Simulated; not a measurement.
# Calculated records

**ScCl3 bilayer (AB) in a perpendicular field**

The cell holds 16 atoms: 12 Cl and 4 Sc. Cell: a = 6.378 Å, b = 6.378 Å, c = 26.775 Å, α = 90.0°, β = 90.0°, γ = 120.0°. Regions: layer 1: ScCl3, 8 atoms (6 Cl and 2 Sc); layer 2: ScCl3, 8 atoms (6 Cl and 2 Sc). Vacuum lies along c.

```
method                                     : plane-wave DFT, r2SCAN-D4, built-in PAW (and 1 further level or step)
program                                    : unnamed code
settings of one run                        : cutoff 500 eV, 12×12×1 k-mesh, Fermi-Dirac occupations, smearing width 0.05 eV, 2 layers, stack ScCl3 bilayer (AB), PAW set soft 2
cost                                       : 8 runs, 36 min in all on 4 threads of Arm Neoverse V1, shared host (the runs of this entry)
notes                                      : The program’s warnings: xc potential rough in thin density. Semilocal functionals give gaps that are too small, and excitons are not included.
gap without field                          : 4.32 eV
ionisation energy, upper face              : 8.55 eV
electron affinity, upper face              : 4.23 eV
equivalent conductor thickness, atoms held : 7.75 Å
```

The induced dipole equals that of a perfect conductor 7.75 Å thick, while the outer atoms lie 8.78 Å apart; an out-of-plane ε follows only once a thickness t is chosen, by 1 − 1/ε = 7.75 Å / t. The gap goes from 4.32 eV to 3.27 eV at 0.5 V/Å. In a field the lowest empty level of a wide-gap layer can be a state in the vacuum, whose place depends on the cell.

[Logs are printed without paths, hosts, clocks, repeated set-up lines and the standing remarks that a program may print on its own settings, such as how far it seeks lower states.]

[Hosts, paths, dates, database ids (printed as entryN), source tags and the programs' standing remarks are cut or masked in the printed files.]

[Maps of the electrostatic potential energy from the program leave out the sawtooth potential of an applied field or a dipole correction, so their vacuum need not be flat; planar profiles and work functions include it.]
